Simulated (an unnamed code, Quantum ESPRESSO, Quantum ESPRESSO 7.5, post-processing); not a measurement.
**Screening and band shifts of 1T-BiSCl, 1 layer**

Wanted: polarisability and gap of 1T-BiSCl, 1 layer against a perpendicular field.

Program: Quantum ESPRESSO 7.5. Level of theory: plane-wave DFT, vdW-DF-cx, GBRV ultrasoft pseudopotentials made under PBE (geometry and cross-check by the unnamed code with PAW datasets; geometry under PBE). Results are calculated unless marked as measured.

Report form: the programs' logs are mostly left out.

### 1. The starting structure

The cell holds 3 atoms: 1 Cl, 1 Bi and 1 S. Its edges and angles: a = 4.080 Å, b = 4.080 Å, c = 19.809 Å, α = 90.0°, β = 90.0°, γ = 120.0°. It derives from BiSCl. Vacuum lies along c.

This sheet is a model structure: its symmetry is held, and its stability is not tested here.

### 2. Relaxation with the unnamed code

The geometry comes first, from a plane-wave PAW code, so that the later runs on this slab share one structure.

input.yaml reads:

```yaml
crystal:
  lattice:
    - [4.07975, 0.0, 0.0]
    - [-2.039875, 3.5331671411, 0.0]
    - [0.0, 0.0, 19.8092341179]
  atoms:
    - { symbol: Cl, position: [0.6666666667, 0.3333333333, 0.4290928135] }
    - { symbol: Bi, position: [0.0, 0.0, 0.501916592] }
    - { symbol: S, position: [0.3333333333, 0.6666666667, 0.5709071865] }
kpoints:
  mp_grid: { grid: [12, 12, 1] }
hamiltonian:
  xc: pbe
scf:
  occupations: { method: fermi_dirac, width: 0.05 }
  convergence: { dr2_threshold: 1.0e-08 }
efield:
  axis: 3
  dipole_correction: true
  ramp_position: 0.97
  ramp_width: 0.04
relax:
  f_tol: 0.01
  cell: { fix: [c, alpha, beta] }
output:
  write_potential: true
  write_density: true
  volumetric_format: npy
```

Command:

```console
> dft run input.yaml --threads 4 --pin off --max-ram 8192MiB --backend cpu --events-out ev --progress --plain --runs-dir out
```

Elapsed: 12 s, on 4 threads of Arm Neoverse V2, shared host; peak memory 0.58 GiB.

Step by step:

```tsv
step	energy less that of the first step (eV)	largest force component (eV/Å)	pressure (GPa)	volume (Å³)
1	0.0000	1.5618	1.51	285.54
2	-0.2429	0.1918	0.03	289.25
3	-0.2456	0.2300	-0.18	284.98
4	-0.2494	0.0150	-0.05	285.21
5	-0.2495	0.0038	-0.03	284.84
6*	-0.2495	0.0038	-0.03	284.84
```

Relaxation steps marked * repeat the geometry before them on a plane-wave basis chosen anew for their cell, so energy and pressure can jump there.

Forces are held to the 6 operations that the run works with; a distortion that breaks them can't arise in this run.

```tsv
cell as run	before	after	change
a (Å)	4.080	4.075	-0.1 %
b (Å)	4.080	4.075	-0.1 %
```

The atoms that moved most (Å, along periodic axes as changes of fractional coordinates times the final cell, across vacuum about the mean position):

```tsv
atom	dx	dy	dz	length
Cl1	0.000	0.000	-0.227	0.227
S3	0.000	0.000	0.139	0.139
Bi2	0.000	0.000	0.088	0.088
```

Final coordinates:

```xyz
3
Lattice="4.0747 0.0000 0.0000 -2.0374 3.5288 0.0000 0.0000 0.0000 19.8092" Properties=species:S:1:pos:R:3
Cl    2.0374    1.1763    8.2730
Bi    0.0000    0.0000   10.0301
S     0.0000    2.3525   11.4487
```

This step gave:

* free energy: -14380.0549 eV
* Fermi energy: -2.407 eV
* gap by band count: 1.807 eV
* symmetry operations: 6
* dipole along the normal: 0.02220 e·Å
* vacuum level at the upper face over a Fermi level inside the gap: 5.780 eV
* vacuum level at the lower face over a Fermi level inside the gap: 6.059 eV

### 3. SCF with pw.x: no field

The zero-field run is the reference. tefield and dipfield are on already, so that all runs share k-points and boundary.

Level of this step: plane-wave DFT, vdW-DF-cx, GBRV ultrasoft pseudopotentials made under PBE (Quantum ESPRESSO 7.5). input_dft overrides the functional of the files.

f0.in reads:

```
&control
  prefix = 'f0'
  outdir = './out'
  pseudo_dir = './pseudo'
  calculation = 'scf'
  tprnfor = .true.
  tefield = .true.
  dipfield = .true.
/
&system
  ibrav = 0
  nat = 3
  ntyp = 3
  ecutwfc = 40
  ecutrho = 200
  input_dft = 'vdw-df-cx'
  occupations = 'smearing'
  smearing = 'fd'
  degauss = 0.004
  edir = 3
  emaxpos = 0.97
  eopreg = 0.04
  eamp = 0.0
/
&electrons
  conv_thr = 1e-09
  mixing_beta = 0.4
  electron_maxstep = 120
  mixing_mode = 'plain'
/
ATOMIC_SPECIES
  Cl  35.4500  cl_pbe_v1.4.uspp.F.UPF
  Bi  208.9804  bi_pbe_v1.uspp.F.UPF
  S   32.0600  s_pbe_v1.4.uspp.F.UPF
CELL_PARAMETERS angstrom
  4.07472293590053 0.00000000000000 0.00000000000000
  -2.03736146795027 3.52881357587297 -0.00000000000000
  0.00000000000000 -0.00000000000000 19.80923411790000
ATOMIC_POSITIONS crystal
  Cl  0.666666666667 0.333333333333 0.417635879536
  Bi  0.000000000000 0.000000000000 0.506333772830
  S   0.333333333333 0.666666666667 0.577946939634
K_POINTS automatic
  12 12 1 0 0 0
```

Command:

```console
> OMP_NUM_THREADS=1 mpirun -n 4 pw.x -nk 4 -in f0.in > f0.out
```

Read from the output:

| Property | Result |
| --- | --- |
| free energy | -3296.7840 eV |
| Fermi energy | -2.485 eV |
| dipole along the normal | 0.02296 e·Å |
| valence top, on the run's zero | -3.460 eV |
| conduction bottom, on the run's zero | -1.684 eV |
| gap by band count | 1.776 eV |

By routine:

```tsv
routine	calls
PWSCF	1
electrons	1
c_bands	12
cegterg	228
h_psi	1181
fftw	25688
vloc_psi	1181
v_of_rho	13
init_run	1
potinit	1
vdW_kernel	1
sum_band	12
calbec	1485
newd	13
```

The run needed 12 iterations to bring the estimated error under 1e-09 Ry; the largest force on any atom, held or free, is 0.14 eV/Å.

### 4. Potential by pp.x

plot_num = 11 writes the bare and Hartree potential. It leaves out exchange and correlation, which fade slowly, so it flattens close to the surface.

f0.pot.in reads:

```
&inputpp
  prefix = 'f0'
  outdir = './out'
  filplot = 'f0.pot.dat'
  plot_num = 11
/
```

Command:

```console
> OMP_NUM_THREADS=1 mpirun -n 4 pp.x -in f0.pot.in > f0.pot.out
```

This step gave:

- slope of the potential above: 1.99e-5 eV/Å
- upper vacuum line continued to the top atoms, over the valence top: 6.846 eV
- slope of the potential below: -1.17e-5 eV/Å
- lower vacuum line continued to the bottom atoms, over the valence top: 7.135 eV
- vacuum level at the upper face over the valence top of the mesh: 6.846 eV
- vacuum level at the lower face over the valence top of the mesh: 7.135 eV

The vacuum is flat to 0.1 meV/Å, so its level is well defined. Inside the slab the curve depends on the local part of the pseudopotentials; only the vacuum level has a meaning of its own.

### 5. Band structure: no field

A bands run reads the converged density and follows the path given under K_POINTS.

f0.bands.in, as its differences from the input of step 3:

```diff
@@ -1,7 +1,6 @@
 &control
-  prefix = 'f0'
+  prefix = 'f0.bands'
   outdir = './out'
   pseudo_dir = './pseudo'
-  calculation = 'scf'
-  tprnfor = .true.
+  calculation = 'bands'
   tefield = .true.
@@ -23,8 +22,9 @@
   eamp = 0.0
+  nbnd = 20
 /
 &electrons
-  conv_thr = 1e-09
+  conv_thr = 1e-07
   mixing_beta = 0.4
   electron_maxstep = 120
-  mixing_mode = 'plain'
+  mixing_mode = 'local-TF'
 /
@@ -42,3 +42,7 @@
   S   0.333333333333 0.666666666667 0.577946939634
-K_POINTS automatic
-  12 12 1 0 0 0
+K_POINTS crystal_b
+4
+  0.0000000000 0.0000000000 0.0000000000 14
+  0.5000000000 0.0000000000 0.0000000000 14
+  0.3333333333 0.3333333333 0.0000000000 14
+  0.0000000000 0.0000000000 0.0000000000 1
```

Command:

```console
> cp -r out/f0.save out/f0.bands.save
> cp out/f0.xml out/f0.bands.xml
> OMP_NUM_THREADS=1 mpirun -n 4 pw.x -nk 4 -in f0.bands.in > f0.bands.out
```

Read from the output:

| Property | Result |
| --- | --- |
| valence top, on the run's zero | -3.445 eV |
| gap by band count | 1.761 eV |

Band numbers count within the set of bands kept for display. The electronic bands at the labelled points (eV, zero at the highest filled level of the SCF mesh; v1 is the highest filled band, c1 the lowest empty one):

```tsv
point	v4	v3	v2	v1	c1	c2	c3	c4
Γ	-1.71	-0.90	-0.90	-0.27	1.78	3.27	3.27	5.76
halfway	-2.22	-1.20	-1.06	-0.13	2.64	3.91	3.94	6.42
M	-2.49	-1.18	-1.14	-0.66	2.82	4.33	4.63	6.62
halfway	-2.60	-1.40	-1.08	-0.37	3.49	4.10	4.63	7.07
K	-3.05	-1.44	-1.06	-0.25	3.91	4.27	4.56	7.95
halfway	-2.02	-1.37	-1.09	-0.06	3.16	3.57	4.19	6.66
Γ	-1.71	-0.90	-0.90	-0.27	1.78	3.27	3.27	5.76
```

Along this path the valence top lies between K and Γ and the conduction bottom at Γ.

### 6. Ground state: field 0.1 V/Å

eamp is the field in Hartree atomic units (1 a.u. = 51.42 V/Å). With dipfield on, it is the field in the vacuum beside an isolated sheet. The run starts from the density of the one before.

f1.in, as its differences from the input of step 3:

```diff
@@ -1,3 +1,3 @@
 &control
-  prefix = 'f0'
+  prefix = 'f1'
   outdir = './out'
@@ -22,3 +22,3 @@
   eopreg = 0.04
-  eamp = 0.0
+  eamp = 0.00194469
 /
@@ -29,2 +29,3 @@
   mixing_mode = 'plain'
+  startingpot = 'file'
 /
```

Command:

```console
> cp -r out/f0.save out/f1.save
> OMP_NUM_THREADS=1 mpirun -n 4 pw.x -nk 4 -in f1.in > f1.out
```

Numbers from this step:

| Property | Result |
| --- | --- |
| free energy | -3296.7882 eV |
| Fermi energy | -2.461 eV |
| dipole along the normal | 0.05979 e·Å |
| valence top, on the run's zero | -3.429 eV |
| conduction bottom, on the run's zero | -1.665 eV |
| gap by band count | 1.764 eV |

The dipole goes from 0.0230 to 0.0598 e Å, 0.3683 e Å per V/Å.

### 7. Potential by pp.x

f1.pot.in reads:

```
&inputpp
  prefix = 'f1'
  outdir = './out'
  filplot = 'f1.pot.dat'
  plot_num = 11
/
```

Command:

```console
> OMP_NUM_THREADS=1 mpirun -n 4 pp.x -in f1.pot.in > f1.pot.out
```

Numbers from this step:

```
slope of the potential above                                          : 0.1000 eV/Å
upper vacuum line continued to the top atoms, over the valence top    : 6.751 eV
slope of the potential below                                          : 0.09999 eV/Å
lower vacuum line continued to the bottom atoms, over the valence top : 7.186 eV
```

The slope in the vacuum is 0.100 eV/Å for an applied 0.10 V/Å, as it should be.

### 8. SCF with pw.x: field 0.2 V/Å

f2.in, as its differences from the input of step 6:

```diff
@@ -1,3 +1,3 @@
 &control
-  prefix = 'f1'
+  prefix = 'f2'
   outdir = './out'
@@ -22,3 +22,3 @@
   eopreg = 0.04
-  eamp = 0.00194469
+  eamp = 0.00388938
 /
```

Command:

```console
> cp -r out/f0.save out/f2.save
> OMP_NUM_THREADS=1 mpirun -n 4 pw.x -nk 4 -in f2.in > f2.out
```

This step gave:

| Item | Value |
| --- | --- |
| free energy | -3296.7960 eV |
| Fermi energy | -2.437 eV |
| dipole along the normal | 0.09662 e·Å |
| valence top, on the run's zero | -3.398 eV |
| conduction bottom, on the run's zero | -1.646 eV |
| gap by band count | 1.752 eV |

The dipole goes from 0.0230 to 0.0966 e Å, 0.3683 e Å per V/Å.

### 9. Electrostatic potential

f2.pot.in reads:

```
&inputpp
  prefix = 'f2'
  outdir = './out'
  filplot = 'f2.pot.dat'
  plot_num = 11
/
```

Command:

```console
> OMP_NUM_THREADS=1 mpirun -n 4 pp.x -in f2.pot.in > f2.pot.out
```

Read from the output:

* slope of the potential above: 0.2000 eV/Å
* upper vacuum line continued to the top atoms, over the valence top: 6.656 eV
* slope of the potential below: 0.2000 eV/Å
* lower vacuum line continued to the bottom atoms, over the valence top: 7.237 eV

The slope in the vacuum is 0.200 eV/Å for an applied 0.20 V/Å, as it should be.

### 10. Band structure: field 0.2 V/Å

f2.bands.in, as its differences from the input of step 5:

```diff
@@ -1,3 +1,3 @@
 &control
-  prefix = 'f0.bands'
+  prefix = 'f2.bands'
   outdir = './out'
@@ -21,3 +21,3 @@
   eopreg = 0.04
-  eamp = 0.0
+  eamp = 0.00388938
   nbnd = 20
```

Command:

```console
> cp -r out/f2.save out/f2.bands.save
> cp out/f2.xml out/f2.bands.xml
> OMP_NUM_THREADS=1 mpirun -n 4 pw.x -nk 4 -in f2.bands.in > f2.bands.out
```

This step gave:

```
valence top, on the run's zero : -3.385 eV
gap by band count              : 1.739 eV
```

Band numbers count within the set of bands kept for display. The electronic bands at the labelled points (eV, zero at the highest filled level of the SCF mesh; v1 is the highest filled band, c1 the lowest empty one):

```tsv
point	v4	v3	v2	v1	c1	c2	c3	c4
Γ	-1.76	-0.91	-0.91	-0.26	1.75	3.25	3.25	5.43
halfway	-2.26	-1.22	-1.08	-0.14	2.62	3.90	3.92	6.16
M	-2.53	-1.21	-1.17	-0.67	2.80	4.31	4.62	6.60
halfway	-2.64	-1.44	-1.10	-0.39	3.47	4.09	4.62	7.06
K	-3.08	-1.48	-1.07	-0.27	3.90	4.25	4.54	7.98
halfway	-2.07	-1.39	-1.12	-0.07	3.15	3.55	4.18	6.42
Γ	-1.76	-0.91	-0.91	-0.26	1.75	3.25	3.25	5.43
```

Upper empty bands that drop with the field can be states of the vacuum, held by the sawtooth; they depend on the cell's width.

Along this path the valence top lies between K and Γ and the conduction bottom at Γ.

### 11. SCF with pw.x: field 0.3 V/Å

f3.in, as its differences from the input of step 8:

```diff
@@ -1,3 +1,3 @@
 &control
-  prefix = 'f2'
+  prefix = 'f3'
   outdir = './out'
@@ -22,3 +22,3 @@
   eopreg = 0.04
-  eamp = 0.00388938
+  eamp = 0.00583407
 /
```

Command:

```console
> cp -r out/f0.save out/f3.save
> OMP_NUM_THREADS=1 mpirun -n 4 pw.x -nk 4 -in f3.in > f3.out
```

This step gave:

```
free energy                          : -3296.8075 eV
Fermi energy                         : -2.414 eV
dipole along the normal              : 0.1335 e·Å
valence top, on the run's zero       : -3.368 eV
conduction bottom, on the run's zero : -1.629 eV
```

The dipole goes from 0.0230 to 0.1335 e Å, 0.3684 e Å per V/Å.

### 12. Potential by pp.x

f3.pot.in reads:

```
&inputpp
  prefix = 'f3'
  outdir = './out'
  filplot = 'f3.pot.dat'
  plot_num = 11
/
```

Command:

```console
> OMP_NUM_THREADS=1 mpirun -n 4 pp.x -in f3.pot.in > f3.pot.out
```

This step gave:

```
slope of the potential above                                          : 0.3000 eV/Å
upper vacuum line continued to the top atoms, over the valence top    : 6.563 eV
slope of the potential below                                          : 0.3000 eV/Å
lower vacuum line continued to the bottom atoms, over the valence top : 7.290 eV
```

The slope in the vacuum is 0.300 eV/Å for an applied 0.30 V/Å, as it should be.

Each curve counts from the valence top of its own run.

The potential energy (potential at 0 V/Å) oscillates, so the rows of the table below give means over windows of 1 Å about each position, cut where the curve ends. Its maxima inside the range that stand out by 2 % of the span (Å: eV): 9.0: 0.0542, 10.9: -4.36. Its minima: 8.3: -6.33, 10.0: -13.0, 11.3: -6.35.

The runs together. Potential energy against z; means over each step:

```tsv
z (Å)	potential at 0 V/Å (eV)	potential at 0.1 V/Å (eV)	potential at 0.2 V/Å (eV)	potential at 0.3 V/Å (eV)
0	7.12	6.45	5.78	5.11
1	7.13	6.46	5.78	5.11
2	7.13	6.56	5.98	5.41
3	7.13	6.66	6.18	5.71
4	7.13	6.76	6.38	6.01
5	7.13	6.86	6.58	6.31
6	7.11	6.93	6.75	6.58
7	6.42	6.34	6.25	6.16
8	-2.06	-2.10	-2.14	-2.17
9	-2.09	-2.10	-2.12	-2.14
10	-10.8	-10.8	-10.8	-10.8
11	-5.69	-5.69	-5.70	-5.70
12	0.460	0.474	0.486	0.499
13	6.43	6.50	6.57	6.64
14	6.82	6.99	7.15	7.31
15	6.84	7.10	7.37	7.63
16	6.85	7.21	7.57	7.93
17	6.85	7.31	7.77	8.23
18	6.85	7.41	7.97	8.53
19	6.86	7.44	8.02	8.60
```

### 13. Band structure: field 0.3 V/Å

f3.bands.in, as its differences from the input of step 10:

```diff
@@ -1,3 +1,3 @@
 &control
-  prefix = 'f2.bands'
+  prefix = 'f3.bands'
   outdir = './out'
@@ -21,3 +21,3 @@
   eopreg = 0.04
-  eamp = 0.00388938
+  eamp = 0.00583407
   nbnd = 20
```

Command:

```console
> cp -r out/f3.save out/f3.bands.save
> cp out/f3.xml out/f3.bands.xml
> OMP_NUM_THREADS=1 mpirun -n 4 pw.x -nk 4 -in f3.bands.in > f3.bands.out
```

Numbers from this step:

* valence top, on the run's zero: -3.356 eV
* gap by band count: 1.727 eV

Band numbers count within the set of bands kept for display. The electronic bands at the labelled points (eV, zero at the highest filled level of the SCF mesh; v1 is the highest filled band, c1 the lowest empty one):

```tsv
point	v4	v3	v2	v1	c1	c2	c3	c4
Γ	-1.78	-0.91	-0.91	-0.25	1.74	3.24	3.24	5.07
halfway	-2.28	-1.23	-1.09	-0.14	2.61	3.89	3.91	5.81
M	-2.56	-1.22	-1.18	-0.68	2.80	4.31	4.61	6.59
halfway	-2.66	-1.46	-1.10	-0.40	3.46	4.08	4.61	7.04
K	-3.10	-1.51	-1.08	-0.28	3.89	4.24	4.53	7.97
halfway	-2.09	-1.40	-1.13	-0.07	3.14	3.54	4.17	6.06
Γ	-1.78	-0.91	-0.91	-0.25	1.74	3.24	3.24	5.07
```

Upper empty bands that drop with the field can be states of the vacuum, held by the sawtooth; they depend on the cell's width.

Along this path the valence top lies between K and Γ and the conduction bottom at Γ.

### 14. Valence density

The density shows how far the electrons spill into the vacuum.

f0.rho.in reads:

```
&inputpp
  prefix = 'f0'
  outdir = './out'
  filplot = 'f0.rho.dat'
  plot_num = 0
/
```

Command:

```console
> OMP_NUM_THREADS=1 mpirun -n 4 pp.x -in f0.rho.in > f0.rho.out
```

This step gave:

| Quantity | Value |
| --- | --- |
| electrons by integration | 28.00 e |

Mean over planes. Valence density, planar mean against z:

```tsv
z (Å)	valence density, planar mean (e/Å³)
5.0	4.2e-5
5.5	2.1e-4
6.0	0.00104
6.5	0.00518
7.0	0.0283
7.5	0.140
8.0	0.321
8.5	0.347
9.0	0.265
9.5	0.479
10.0	0.748
10.5	0.611
11.0	0.345
11.5	0.287
12.0	0.209
12.5	0.0664
13.0	0.0144
13.5	0.00317
14.0	7.3e-4
14.5	1.7e-4
15.0	4.0e-5
```

Valence density in the ca plane at fractional y = 0.000, with atoms of Bi within 0.2 Å of it. It is the smooth field of the valence electrons, not physical close to the nuclei.

Values in e/Å³, 6 rows by 16 columns, each cell a mean:
```
0.0 0.0 0.0 0.0 0.0 0.0 0.0 0.1 2.5 3.2 0.2 0.0 0.0 0.0 0.0 0.0
0.0 0.0 0.0 0.0 0.0 0.0 0.0 0.1 0.3 0.4 0.2 0.0 0.0 0.0 0.0 0.0
0.0 0.0 0.0 0.0 0.0 0.0 0.1 0.2 0.1 0.1 0.2 0.1 0.0 0.0 0.0 0.0
0.0 0.0 0.0 0.0 0.0 0.0 0.1 0.2 0.1 0.2 0.2 0.1 0.0 0.0 0.0 0.0
0.0 0.0 0.0 0.0 0.0 0.0 0.0 0.1 0.7 1.0 0.1 0.0 0.0 0.0 0.0 0.0
0.0 0.0 0.0 0.0 0.0 0.0 0.0 0.1 3.0 3.1 0.2 0.0 0.0 0.0 0.0 0.0
```
Columns run along c (16.0 Å, from fractional 0.06 to 0.87 of the cell), rows up along a (4.1 Å). Atoms in or near the plane, at fractional coordinates: Bi at (0.51, 0.00).

The density integrates to 28.000 electrons, as the 28 of the input ask.

### 15. Density by pp.x

f2.rho.in reads:

```
&inputpp
  prefix = 'f2'
  outdir = './out'
  filplot = 'f2.rho.dat'
  plot_num = 0
/
```

Command:

```console
> OMP_NUM_THREADS=1 mpirun -n 4 pp.x -in f2.rho.in > f2.rho.out
```

### 16. Charge moved by a field of 0.2 V/Å

This step gave:

* largest charge moved across a plane: 0.001094 e/Å²
* dipole step: -0.9270 eV

The planar mean by z:

```tsv
z (Å)	planar mean (e/Å³)
3.0	4.7e-8
3.5	1.6e-7
4.0	5.7e-7
4.5	2.0e-6
5.0	7.2e-6
5.5	2.3e-5
6.0	6.9e-5
6.5	1.8e-4
7.0	4.6e-4
7.5	6.7e-4
8.0	3.7e-4
8.5	1.5e-4
9.0	1.9e-5
9.5	8.3e-6
10.0	1.4e-4
10.5	8.2e-5
11.0	-1.7e-4
11.5	-2.7e-4
12.0	-5.3e-4
12.5	-6.4e-4
13.0	-3.6e-4
13.5	-1.5e-4
14.0	-5.7e-5
14.5	-2.1e-5
15.0	-6.6e-6
15.5	-2.0e-6
16.0	-6.0e-7
16.5	-1.7e-7
17.0	-5.1e-8
```

[end of part 1 of 2]

[Logs are printed without paths, hosts, clocks, repeated set-up lines and the standing remarks that a program may print on its own settings, such as how far it seeks lower states.]

[Hosts, paths, dates, database ids (printed as entryN), source tags and the programs' standing remarks are cut or masked in the printed files.]

[Maps of the electrostatic potential energy from the unnamed code leave out the sawtooth potential of an applied field or a dipole correction, so their vacuum need not be flat; planar profiles and work functions include it.]
